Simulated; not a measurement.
# Stack of 1T-ZnBr2 under Ga2Se2, shifted by two thirds of the diagonal in a perpendicular field

What dipole does a perpendicular field induce in the stack of 1T-ZnBr2 under Ga2Se2, shifted by two thirds of the diagonal, and does the gap follow? A positive field points along +c.

Method: plane-wave DFT, PBE-D3(BJ), built-in PAW.

**1. The starting structure**

The cell holds 7 atoms: 2 Br, 1 Zn, 2 Se and 2 Ga. Cell: a = 3.568 Å, b = 3.568 Å, c = 52.046 Å, α = 90.0°, β = 90.0°, γ = 120.0°. Regions: layer 1: 1T-ZnBr2, 3 atoms (2 Br and 1 Zn); layer 2: Ga2Se2, 4 atoms (2 Se and 2 Ga). Vacuum lies along c.

Coordinates:

```cif
data_structure
_symmetry_space_group_name_H-M 'P 1'
_symmetry_Int_Tables_number 1
_cell_length_a 3.5683
_cell_length_b 3.5683
_cell_length_c 52.0457
_cell_angle_alpha 90.000
_cell_angle_beta 90.000
_cell_angle_gamma 120.000
_cell_volume 573.90
loop_
_atom_site_label
_atom_site_type_symbol
_atom_site_fract_x
_atom_site_fract_y
_atom_site_fract_z
_atom_site_occupancy
Br1 Br 0.66667 0.33333 0.39869 1
Zn2 Zn 0.00000 0.00000 0.42584 1
Br3 Br 0.33333 0.66667 0.45300 1
Se4 Se 0.00000 0.00000 0.51352 1
Ga5 Ga 0.66667 0.33333 0.53398 1
Ga6 Ga 0.66667 0.33333 0.58086 1
Se7 Se 0.00000 0.00000 0.60131 1
```

**2. Relaxation**

The starting cell is a guess, so the in-plane lattice and the atoms are relaxed first, with the slab cut off from its images along the normal.

The input, input.yaml:

```yaml
crystal:
  lattice:
    - [3.568297, 0.0, 0.0]
    - [-1.7841485, 3.0902358502, 0.0]
    - [0.0, 0.0, 52.0457377443]
  atoms:
    - { symbol: Br, position: [0.6666666667, 0.3333333333, 0.3986877869] }
    - { symbol: Zn, position: [0.0, 0.0, 0.4258430631] }
    - { symbol: Br, position: [0.3333333333, 0.6666666667, 0.4529983394] }
    - { symbol: Se, position: [0.0, 0.0, 0.5135220275] }
    - { symbol: Ga, position: [0.6666666667, 0.3333333333, 0.5339761998] }
    - { symbol: Ga, position: [0.6666666667, 0.3333333333, 0.5808580408] }
    - { symbol: Se, position: [0.0, 0.0, 0.6013122131] }
  periodic: [true, true, false]
kpoints:
  mp_grid: { grid: [12, 12, 1] }
hamiltonian:
  xc: pbe
  dispersion: d3bj
scf:
  occupations: { method: fermi_dirac, width: 0.05 }
  convergence: { dr2_threshold: 1.0e-09 }
relax:
  f_tol: 0.004
  max_steps: 90
  cell: {}
output:
  write_potential: true
  write_density: true
  volumetric_format: npy
```

Launch:

```
$ dft run input.yaml --threads 4 --pin off --max-ram 6144MiB --backend cpu --events-out ev --progress --plain --runs-dir out
```

Numbers of over 12 decimals in the logs are rounded to 6 here.

Output:

```text
Warning: relax.cell: scf.convergence.dr2_threshold = 1e-9 eV is looser than the 1.6582673862e-10 eV advised for a relaxation that steers and ends on the stress (1e-10 eV for each atom of the cell: 7, times the square of relax.cell.stress_2d_tol = 0.05 N/m over 20.5 Å (the atoms' height at the walk's start and 5 Å past either face), 2.434e-2 GPa, over a crystal's default 0.05). What an SCF threshold leaves in a stress goes as its square root, and in the free energy as the threshold itself, and one threshold admits the most on a small cell: [figures from the program's tests cut] Set scf.convergence.dr2_threshold to 1.6582673862e-10 eV or tighter. [rest of the remark cut]
Engine: dft, x86_64-unknown-linux-gnu
Pseudopotentials: kind: paw
Pseudopotential: Br, paw, valence charge 7, recommended cutoff 420 eV (normal), Br.paw
Pseudopotential: Zn, paw, valence charge 12, recommended cutoff 420 eV (normal), Zn.paw
Pseudopotential: Se, paw, valence charge 16, recommended cutoff 420 eV (normal), Se.paw
Pseudopotential: Ga, paw, valence charge 13, recommended cutoff 420 eV (normal), Ga.paw
Functional definition: PBE
  parameter kappa = 0.804
  parameter beta = 0.066725
  exchange = pbe_x(kappa = kappa, mu = beta*pi^2/3)
  correlation = pbe_c(beta = beta)
Crystal: 7 atoms, lattice volume = 573.902 Å³
Basis set: ecut = 420 eV, 11063 PW (Γ), exchange–correlation on 48×48×720 points (8 copies of the dense FFT grid, shifted against one another)
Bands: 51, of which v1, the nominal top of the filled ones, is band 42 counted from 1 (41 counted from 0)
Symmetry: 6 space group operations
Space group: P3m1 (ITA 156), of the structure as read, at distance tolerance 8.3e-5 Å
k-points: 19 of 144 (time reversal used)
Non-local potential: Br, projectors of the file, l = 0: 2, l = 1: 2, l = 2: 2
Non-local potential: Zn, projectors of the file, l = 0: 2, l = 1: 2, l = 2: 3, l = 3: 1
Non-local potential: Se, projectors of the file, l = 0: 2, l = 1: 2, l = 2: 3, l = 3: 1
Non-local potential: Ga, projectors of the file, l = 0: 2, l = 1: 2, l = 2: 3, l = 3: 1
PAW form: soft (Blöchl's): semilocal exchange-correlation on the pseudo side does not see the compensation charge
PAW one-centre angular grid: Br, 110 points (default); XC on 64 Gauss nodes
PAW one-centre angular grid: Zn, 590 points (default); XC on 64 Gauss nodes
PAW one-centre angular grid: Se, 590 points (default); XC on 64 Gauss nodes
PAW one-centre angular grid: Ga, 590 points (default); XC on 64 Gauss nodes
Initial density: superposition of atomic densities (neutral atoms: chi_scale 0, normalization atom), corrected by the library's trained network
Initial wavefunctions: pseudopotential atomic-orbital guess
Functional: x = pbe(κ = 0.804, μ = 0.219515), c = pbe(β = 0.066725)
SCF iter   1: F=—  HF=-27395.164039 eV  |F-HF|=—  |Δ(HF+E_count)|=         —  Δρ=1.10e-3  dr2=6.99e-2  ethr=1.77e-3  ⟨swp⟩=16.4  Hψ=6195  notcnv=0  defer=9
preconditioner: auto → Resta (q_TF=auto, 1.981 Å⁻¹)  ε∞=1.8  [insulator: Δε(μ)=2.141 eV  Ē_g=13.690 eV  σ=0.050 eV  W_gap=1.00  n_scr=32 (ndim 8)  ℏωp=12.4 eV  f_vac=0.728  D(μ)=0.00/eV (n_scr^D=0)  ε∞_Penn≈1.8  vacuum switching on, ρ_ref=1.4e-2 e/Å³]
SCF iter   2: F=—  HF=-27395.157580 eV  |F-HF|=—  |Δ(HF+E_count)|=   6.46e-3  Δρ=9.28e-4  dr2=3.33e-2  ethr=8.33e-5  ⟨swp⟩=4.1  Hψ=2170  notcnv=0  defer=69
SCF iter   3: F=—  HF=-27395.152913 eV  |F-HF|=—  |Δ(HF+E_count)|=   4.67e-3  Δρ=3.55e-4  dr2=3.98e-3  ethr=3.96e-5  ⟨swp⟩=3.1  Hψ=1354  notcnv=0  defer=62
SCF iter   4: F=—  HF=-27395.152693 eV  |F-HF|=—  |Δ(HF+E_count)|=   2.20e-4  Δρ=2.83e-4  dr2=1.23e-3  ethr=4.74e-6  ⟨swp⟩=3.3  Hψ=1903  notcnv=0  defer=60
SCF iter   5: F=—  HF=-27395.152557 eV  |F-HF|=—  |Δ(HF+E_count)|=   1.36e-4  Δρ=1.06e-4  dr2=7.38e-5  ethr=1.47e-6  ⟨swp⟩=2.4  Hψ=1409  notcnv=0  defer=60
SCF iter   6: F=—  HF=-27395.152609 eV  |F-HF|=—  |Δ(HF+E_count)|=   5.28e-5  Δρ=4.82e-5  dr2=1.28e-5  ethr=8.79e-8  ⟨swp⟩=3.2  Hψ=2096  notcnv=0  defer=60
SCF iter   7: F=—  HF=-27395.152607 eV  |F-HF|=—  |Δ(HF+E_count)|=   2.39e-6  Δρ=2.03e-5  dr2=2.85e-6  ethr=1.52e-8  ⟨swp⟩=2.4  Hψ=1603  notcnv=0  defer=60
SCF iter   8: F=—  HF=-27395.152630 eV  |F-HF|=—  |Δ(HF+E_count)|=   2.35e-5  Δρ=5.64e-6  dr2=2.44e-7  ethr=3.39e-9  ⟨swp⟩=3.0  Hψ=1873  notcnv=0  defer=61
SCF iter   9: F=—  HF=-27395.152631 eV  |F-HF|=—  |Δ(HF+E_count)|=   1.82e-7  Δρ=2.61e-6  dr2=5.10e-8  ethr=2.90e-10  ⟨swp⟩=2.9  Hψ=1875  notcnv=0  defer=61
SCF iter  10: F=—  HF=-27395.152631 eV  |F-HF|=—  |Δ(HF+E_count)|=   4.43e-8  Δρ=9.74e-7  dr2=4.68e-9  ethr=6.07e-11  ⟨swp⟩=2.8  Hψ=1808  notcnv=0  defer=61
SCF iter  11: F=-27395.152631 eV  HF=-27395.152631 eV  |F-HF|=8.22e-10  |Δ(HF+E_count)|=   1.27e-8  Δρ=2.35e-7  dr2=4.69e-10  ethr=1.19e-12  ⟨swp⟩=11.7  Hψ=7830  notcnv=0
SCF 1 converged in 11 iterations: F = -27395.152631 eV  dr2 = 4.69e-10
  greatest PAW one-centre occupation: 1.000 electrons in one spin orbital (limit 2), on the Se atom at site 3 (counted from 0), in its partial waves of l = 2
relax step   1: F+E_penalty+E_count = -27395.15263069 eV  Δ(F+E_penalty+E_count) = +0.000e0 eV  max|allowed force component| = 2.102e0 eV/Å  Δτ_max = 0.0000 Å  P = +18.534 N/m  Ω = 573.902 Å³  fix = [c, alpha, beta]  reactions: c +0.000 N/m  (11 SCF iters, accepted)
Crystal: 7 atoms, lattice volume = 609.752 Å³
Basis set: ecut = 420 eV, 11897 PW (Γ), exchange–correlation on 48×48×720 points (8 copies of the dense FFT grid, shifted against one another)
Initial density: handed on by an earlier stage of this run
Initial wavefunctions: those handed on with the density
iter 1 solved again at ethr=1.53e-4 eV; its pass at ethr=3.10e-3 eV (dr2=1.28e-1 eV) is discarded
SCF iter   1: F=—  HF=-27396.020960 eV  |F-HF|=—  |Δ(HF+E_count)|=         —  Δρ=4.13e-3  dr2=1.27e-1  ethr=1.53e-4  ⟨swp⟩=4.0  Hψ=6191  notcnv=0  defer=1
preconditioner: auto → Resta (q_TF=auto, 1.961 Å⁻¹)  ε∞=1.8  [insulator: Δε(μ)=1.992 eV  Ē_g=13.232 eV  σ=0.050 eV  W_gap=1.00  n_scr=32 (ndim 8)  ℏωp=12.0 eV  f_vac=0.721  D(μ)=0.00/eV (n_scr^D=0)  ε∞_Penn≈1.8  vacuum switching on, ρ_ref=1.3e-2 e/Å³]
SCF iter   2: F=—  HF=-27396.004939 eV  |F-HF|=—  |Δ(HF+E_count)|=   1.60e-2  Δρ=2.03e-3  dr2=3.66e-2  ethr=1.51e-4  ⟨swp⟩=4.3  Hψ=1647  notcnv=0  defer=5
SCF iter   3: F=—  HF=-27396.004051 eV  |F-HF|=—  |Δ(HF+E_count)|=   8.88e-4  Δρ=1.29e-3  dr2=2.50e-2  ethr=4.36e-5  ⟨swp⟩=3.9  Hψ=1656  notcnv=0  defer=21
SCF iter   4: F=—  HF=-27396.003165 eV  |F-HF|=—  |Δ(HF+E_count)|=   8.86e-4  Δρ=4.73e-4  dr2=9.93e-3  ethr=2.98e-5  ⟨swp⟩=3.0  Hψ=1251  notcnv=0  defer=43
[...]
relax step   5: F+E_penalty+E_count = -27396.08358045 eV  Δ(F+E_penalty+E_count) = -2.556e-4 eV  max|allowed force component| = 5.966e-3 eV/Å  Δτ_max = 0.0170 Å  P = +0.011 N/m  Ω = 637.578 Å³  energy of the carried Pulay correction = -4.843e-3 eV  fix = [c, alpha, beta]  reactions: c +0.000 N/m  (8 SCF iters, accepted)
[...]
relax step   6: F+E_penalty+E_count = -27396.08357993 eV  Δ(F+E_penalty+E_count) = +5.270e-7 eV  max|allowed force component| = 2.030e-3 eV/Å  Δτ_max = 0.0014 Å  P = +0.002 N/m  Ω = 637.636 Å³  energy of the carried Pulay correction = -4.847e-3 eV  fix = [c, alpha, beta]  reactions: c +0.000 N/m  (6 SCF iters, accepted)
Basis set: ecut = 420 eV, 12533 PW (Γ), exchange–correlation on 54×54×720 points (8 copies of the dense FFT grid, shifted against one another)
Initial wavefunctions: pseudopotential atomic-orbital guess (no wavefunctions were taken with the density)
iter 1 solved again at ethr=1.58e-6 eV; its pass at ethr=3.10e-3 eV (dr2=1.32e-3 eV) is discarded
SCF iter   1: F=—  HF=-27396.046117 eV  |F-HF|=—  |Δ(HF+E_count)|=         —  Δρ=5.67e-4  dr2=7.10e-5  ethr=1.58e-6  ⟨swp⟩=4.7  Hψ=9226  notcnv=0
preconditioner: auto → Resta (q_TF=auto, 1.946 Å⁻¹)  ε∞=1.8  [insulator: Δε(μ)=1.939 eV  Ē_g=13.089 eV  σ=0.050 eV  W_gap=1.00  n_scr=62 (ndim 8)  ℏωp=11.8 eV  f_vac=0.720  D(μ)=0.00/eV (n_scr^D=0)  ε∞_Penn≈1.8  vacuum switching on, ρ_ref=1.2e-2 e/Å³]
SCF iter   2: F=—  HF=-27396.075263 eV  |F-HF|=—  |Δ(HF+E_count)|=   2.91e-2  Δρ=2.89e-4  dr2=4.44e-5  ethr=8.45e-8  ⟨swp⟩=3.1  Hψ=2017  notcnv=0
SCF iter   3: F=—  HF=-27396.084782 eV  |F-HF|=—  |Δ(HF+E_count)|=   9.52e-3  Δρ=1.28e-4  dr2=4.43e-5  ethr=5.28e-8  ⟨swp⟩=2.7  Hψ=1580  notcnv=0
SCF iter   4: F=—  HF=-27396.087392 eV  |F-HF|=—  |Δ(HF+E_count)|=   2.61e-3  Δρ=4.38e-5  dr2=1.73e-5  ethr=5.28e-8  ⟨swp⟩=2.4  Hψ=1257  notcnv=0
SCF iter   5: F=—  HF=-27396.087733 eV  |F-HF|=—  |Δ(HF+E_count)|=   3.41e-4  Δρ=1.89e-5  dr2=3.69e-7  ethr=2.06e-8  ⟨swp⟩=2.1  Hψ=1292  notcnv=0  defer=1
SCF iter   6: F=—  HF=-27396.087856 eV  |F-HF|=—  |Δ(HF+E_count)|=   1.23e-4  Δρ=5.28e-6  dr2=6.75e-8  ethr=4.39e-10  ⟨swp⟩=3.1  Hψ=2005  notcnv=0  defer=1
SCF iter   7: F=—  HF=-27396.087870 eV  |F-HF|=—  |Δ(HF+E_count)|=   1.38e-5  Δρ=1.35e-6  dr2=1.37e-8  ethr=8.03e-11  ⟨swp⟩=2.7  Hψ=1555  notcnv=0  defer=2
SCF iter   8: F=—  HF=-27396.087872 eV  |F-HF|=—  |Δ(HF+E_count)|=   1.49e-6  Δρ=4.76e-7  dr2=2.92e-9  ethr=1.63e-11  ⟨swp⟩=2.9  Hψ=1653  notcnv=0  defer=2
iter 9 met the thresholds in force, and the SCF goes on: an eigenvalue changes by 3.99 meV, over its tolerance of 1.04 meV (output.eigenvalues, Limitations)
SCF iter   9: F=-27396.087872 eV  HF=-27396.087872 eV  |F-HF|=5.06e-9  |Δ(HF+E_count)|=   1.33e-7  Δρ=1.33e-7  dr2=1.36e-10  ethr=1.19e-12  ⟨swp⟩=21.8  Hψ=8335  notcnv=0
iter 10 met the thresholds in force, and the SCF goes on: an eigenvalue changes by 1.42 meV, over its tolerance of 1.03 meV (output.eigenvalues, Limitations)
SCF iter  10: F=-27396.087872 eV  HF=-27396.087872 eV  |F-HF|=2.21e-8  |Δ(HF+E_count)|=   1.67e-8  Δρ=7.40e-8  dr2=2.44e-11  ethr=1.00e-12  ⟨swp⟩=7.2  Hψ=6390  notcnv=0
Mixer restart at iter 10: flushing history
SCF iter  11: F=-27396.087872 eV  HF=-27396.087872 eV  |F-HF|=2.40e-10  |Δ(HF+E_count)|=   2.16e-8  Δρ=6.96e-8  dr2=1.04e-10  ethr=1.00e-12  ⟨swp⟩=7.4  Hψ=6295  notcnv=0
SCF 7 converged in 11 iterations: F = -27396.087872 eV  dr2 = 1.04e-10
relax step   7: F+E_penalty+E_count = -27396.08787171 eV  Δ(F+E_penalty+E_count) = -4.292e-3 eV  max|allowed force component| = 2.223e-3 eV/Å  Δτ_max = 0.0000 Å  P = +0.000 N/m  Ω = 637.636 Å³  fix = [c, alpha, beta]  reactions: c +0.000 N/m  stress off target by 7.43e-5 N/m on what of the cell is left free  SCF on the basis re-selected at this cell (its energy is not comparable with the rows above)  (11 SCF iters)
basis re-selected at this cell: Δ(F+E_penalty+E_count) = -4.292e-3 eV, ΔP = -0.002 N/m vs the last step (what re-selecting the basis moved, of the pressure what is left beyond the Pulay correction that the steps carried, after the strain that the cell walked since its last selection, with what the two solves' SCF thresholds leave and, on support functions, any second-order correction that the steps lacked; it is no measure of the basis error at this ecutwfc). The dense FFT grid was sized anew with the basis: this SCF ran on 27×27×360 points, the steps before it on 24×24×360, so part of this shift can come from that change (see relax.cell in the input reference). [rest of the remark cut]
SCF converged after 11 iterations
an eigenvalue changed by more than its tolerance at an iteration that met the thresholds in force, so the SCF went on 2 times, its first undamped step at iteration 10: the last check found none over its tolerance
Free energy (F): -27396.087872 eV
Harris-Foulkes:  -27396.087872 eV  (|F-HF|=2.40e-10)
Internal energy: -27396.087872 eV  (E = F + TS)
E sigma→0 (E₀):  -27396.087872 eV
Fermi energy:    -4.701142 eV
--- Per-component energies (eV) ---
  E_band       = -1956.938188
  E_kinetic    = 864.638530
  E_local      = -466572.784826  (includes V_loc(G=0)·N_el)
  E_nonlocal   = 417.018660
  E_hartree    = 232357.275506
  E_xc         = -1010.487461
  E_vxc        = -568.449057  (∫ρ·V_xc dr)
  E_paw        = -14125.747896  (= ΣΔE_a)
  E_vpaw       = -811.909273  (= ΣTr[D̂ρ^β])
  E_aug_tail   = -0.001740  (compensation charges beyond the density's cutoff)
  E_ewald      = 220675.730892
  E_disp       = -1.729535  (pairwise vdW)
  E_smearing   = -0.000000  (= −TS)
  E_closure    = 0.000000  (closes the sum)
  Σ components = -27396.087872   (vs F -27396.087872, Δ=0.00e0)
--- Forces (eV/Å), atoms counted from 1 ---
  atom   1  Br    -0.00000000     0.00000000     0.00194579
  atom   2  Zn    -0.00000000     0.00000000    -0.00102271
  atom   3  Br     0.00000000    -0.00000000    -0.00099643
  atom   4  Se     0.00000000    -0.00000000     0.00167194
  atom   5  Ga    -0.00000000     0.00000000    -0.00222301
  atom   6  Ga    -0.00000000     0.00000000     0.00196498
  atom   7  Se     0.00000000    -0.00000000    -0.00134123
  max |Σ_I F_I| component: 6.67e-7 eV/Å
--- 2D stress c σ (N/m, compression-positive) ---
        0.000074       0.000000      -0.000000
        0.000000       0.000074      -0.000000
       -0.000000      -0.000000       0.000000
  P = ½ c Tr σ = 0.0001 N/m
--- Band table (eV; the first three rows and the last of 19) ---
  k-point 0: bands = [... 38 lower, -6.3078, -6.1787, -6.1787, -5.8329, -3.7944, -3.1746, -2.7239, -1.5112 (-1.5112°), ... 5 higher]
  k-point 1: bands = [... 38 lower, -6.7019, -6.4270, -6.2840, -5.7551, -3.3481, -2.9217, -2.2885, -1.2709 (-1.2709°), ... 5 higher]
  k-point 2: bands = [... 38 lower, -7.0935, -6.7190, -6.5459, -5.7555, -2.7995, -2.5820, -2.3231, -0.9777 (-0.9777°), ... 5 higher]
  k-point 18: bands = [... 38 lower, -7.6800, -7.6749, -7.3206, -7.1931, -3.1961, -2.7629, -2.4510, -1.0954, ... 5 higher]
  ° read free of the cell's end (the report's vacuum.weakly_bound_levels)
--- Relaxed structure (6 steps of the walk, 6 accepted, 1 SCFs on fresh bases) ---
  F+E_penalty+E_count = -27396.08787171 eV   max|allowed force component| = 2.223e-3 eV/Å   (the final SCF, on the basis selected at the relaxed cell)
  cell:  # Å, volume = 637.6359 Å³
    - [3.761218, 7.139502665805283e-18, 0]
    - [-1.880609, 3.257310, 0]
    - [0, 0, 52.0457377443]
  atoms:
    - { symbol: Br, position: [0.666667, 0.333333, 0.394433] }
    - { symbol: Zn, position: [-5.183166473379325e-17, -4.2294210461295103e-17, 0.422985] }
    - { symbol: Br, position: [0.333333, 0.666667, 0.451432] }
    - { symbol: Se, position: [-4.7432331019864795e-17, -4.229421046129527e-17, 0.513381] }
    - { symbol: Ga, position: [0.666667, 0.333333, 0.536091] }
    - { symbol: Ga, position: [0.666667, 0.333333, 0.583050] }
    - { symbol: Se, position: [-3.989329563077063e-17, -4.229421046129527e-17, 0.605826] }
```

Elapsed: 4.8 min, on 4 threads of Intel Xeon at 2.50GHz (Skylake/Cascade Lake), shared host; peak memory 1.4 GiB.

Step by step:

```tsv
step	energy less that of the first step (eV)	largest force component (eV/Å)	volume (Å³)
1	0.0000	2.1021	573.90
2	-0.8499	0.4386	609.75
3	-0.9217	0.2070	636.42
4	-0.9307	0.0283	638.25
5	-0.9309	0.0060	637.58
6	-0.9309	0.0020	637.64
7*	-0.9352	0.0022	637.64
```

Relaxation steps marked * repeat the geometry before them on a plane-wave basis chosen anew for their cell, so energy and pressure can jump there.

Forces are held to the 6 operations that the run works with; a distortion that breaks them can't arise in this run.

```tsv
cell as run	before	after	change
a (Å)	3.568	3.761	+5.4 %
b (Å)	3.568	3.761	+5.4 %
```

The atoms that moved most (Å, along periodic axes as changes of fractional coordinates times the final cell, across vacuum about the mean position):

```tsv
atom	dx	dy	dz	length
Se7	0.000	0.000	0.235	0.235
Br1	0.000	0.000	-0.221	0.221
Zn2	0.000	0.000	-0.149	0.149
Ga6	0.000	0.000	0.114	0.114
Ga5	0.000	0.000	0.110	0.110
Br3	0.000	0.000	-0.082	0.082
Se4	0.000	0.000	-0.007	0.007
```

This step gave:

```yaml
gap_on_the_k_mesh: 1.941 eV
```

The lattice constant a goes from 3.568 to 3.761 Å.

(Continued in part 2 of 2.)

[Logs are printed without paths, hosts, clocks, repeated set-up lines and the standing remarks that a program may print on its own settings, such as how far it seeks lower states.]

[Hosts, paths, dates, database ids (printed as entryN), source tags and the programs' standing remarks are cut or masked in the printed files.]

[Maps of the electrostatic potential energy from the program leave out the sawtooth potential of an applied field or a dipole correction, so their vacuum need not be flat; planar profiles and work functions include it.]
